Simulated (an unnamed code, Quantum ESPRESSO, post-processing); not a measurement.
```cif
data_rh
_symmetry_space_group_name_H-M 'P 1'
_symmetry_Int_Tables_number 1
_cell_length_a 2.7082
_cell_length_b 2.7082
_cell_length_c 48.6475
_cell_angle_alpha 90.000
_cell_angle_beta 90.000
_cell_angle_gamma 60.000
_cell_volume 309.00
loop_
_atom_site_label
_atom_site_type_symbol
_atom_site_fract_x
_atom_site_fract_y
_atom_site_fract_z
_atom_site_occupancy
Rh1 Rh 0.00000 0.00000 0.00000 1
Rh2 Rh 0.33333 0.33333 0.04545 1
Rh3 Rh 0.66667 0.66667 0.09091 1
Rh4 Rh 0.00000 0.00000 0.13636 1
Rh5 Rh 0.33333 0.33333 0.18182 1
Rh6 Rh 0.66667 0.66667 0.22727 1
Rh7 Rh 0.00000 0.00000 0.27273 1
Rh8 Rh 0.33333 0.33333 0.31818 1
Rh9 Rh 0.66667 0.66667 0.36364 1
Rh10 Rh 0.33333 0.33333 0.40909 1
Rh11 Rh 0.00000 0.00000 0.45455 1
Rh12 Rh 0.33333 0.33333 0.50000 1
Rh13 Rh 0.66667 0.66667 0.54545 1
Rh14 Rh 0.00000 0.00000 0.59091 1
Rh15 Rh 0.33333 0.33333 0.63636 1
Rh16 Rh 0.66667 0.66667 0.68182 1
Rh17 Rh 0.00000 0.00000 0.72727 1
Rh18 Rh 0.33333 0.33333 0.77273 1
Rh19 Rh 0.66667 0.66667 0.81818 1
Rh20 Rh 0.00000 0.00000 0.86364 1
Rh21 Rh 0.33333 0.33333 0.90909 1
Rh22 Rh 0.66667 0.66667 0.95455 1
_calc_subject 'Ballistic transmission: Rh(111) with two reversed steps (an extrinsic fault)'
_calc_method 'plane-wave DFT, PBEsol, GBRV ultrasoft pseudopotentials (and 2 further levels or steps)'
_calc_program 'Quantum ESPRESSO 7.5, the unnamed code and post-processing'
_calc_settings_of_one_run 'cutoff 40 Ry, smearing, Marzari-Vanderbilt smearing, smearing width 0.01 Ry, SCF threshold 1.00e-7 Ry, gbrv-pbesol-1.5 potentials, 10×10×1 k-mesh, mpi ranks 8, pools 4, omp threads 1'
_calc_notes 'The program’s warnings: large negative density. The geometry is as built, not relaxed, and the leads are short.'
_calc_conductance_by_pwcond_in_doubt '1.42 G₀'
_calc_conductance_by_dft '1.56 G₀'
```

Wall times in the study that this comes from, which may hold more runs than are used here (PBEsol, Rh, 22 atoms), on shared hosts:

| program | run | k-mesh | cutoff | hardware | wall time |
| --- | --- | --- | --- | --- | --- |
| unnamed code | SCF and transmission | 10×10×1 | 420 eV | 8 threads of Arm Neoverse N1 | 24 s |

Each time is that of one step. Some steps read the files of earlier runs, which need not all be listed here.

[Logs are printed without paths, hosts, clocks, repeated set-up lines and the standing remarks that a program may print on its own settings, such as how far it seeks lower states.]

[Hosts, paths, dates, database ids (printed as entryN), source tags and the programs' standing remarks are cut or masked in the printed files.]

[Maps of the electrostatic potential energy from the unnamed code leave out the sawtooth potential of an applied field or a dipole correction, so their vacuum need not be flat; planar profiles and work functions include it.]
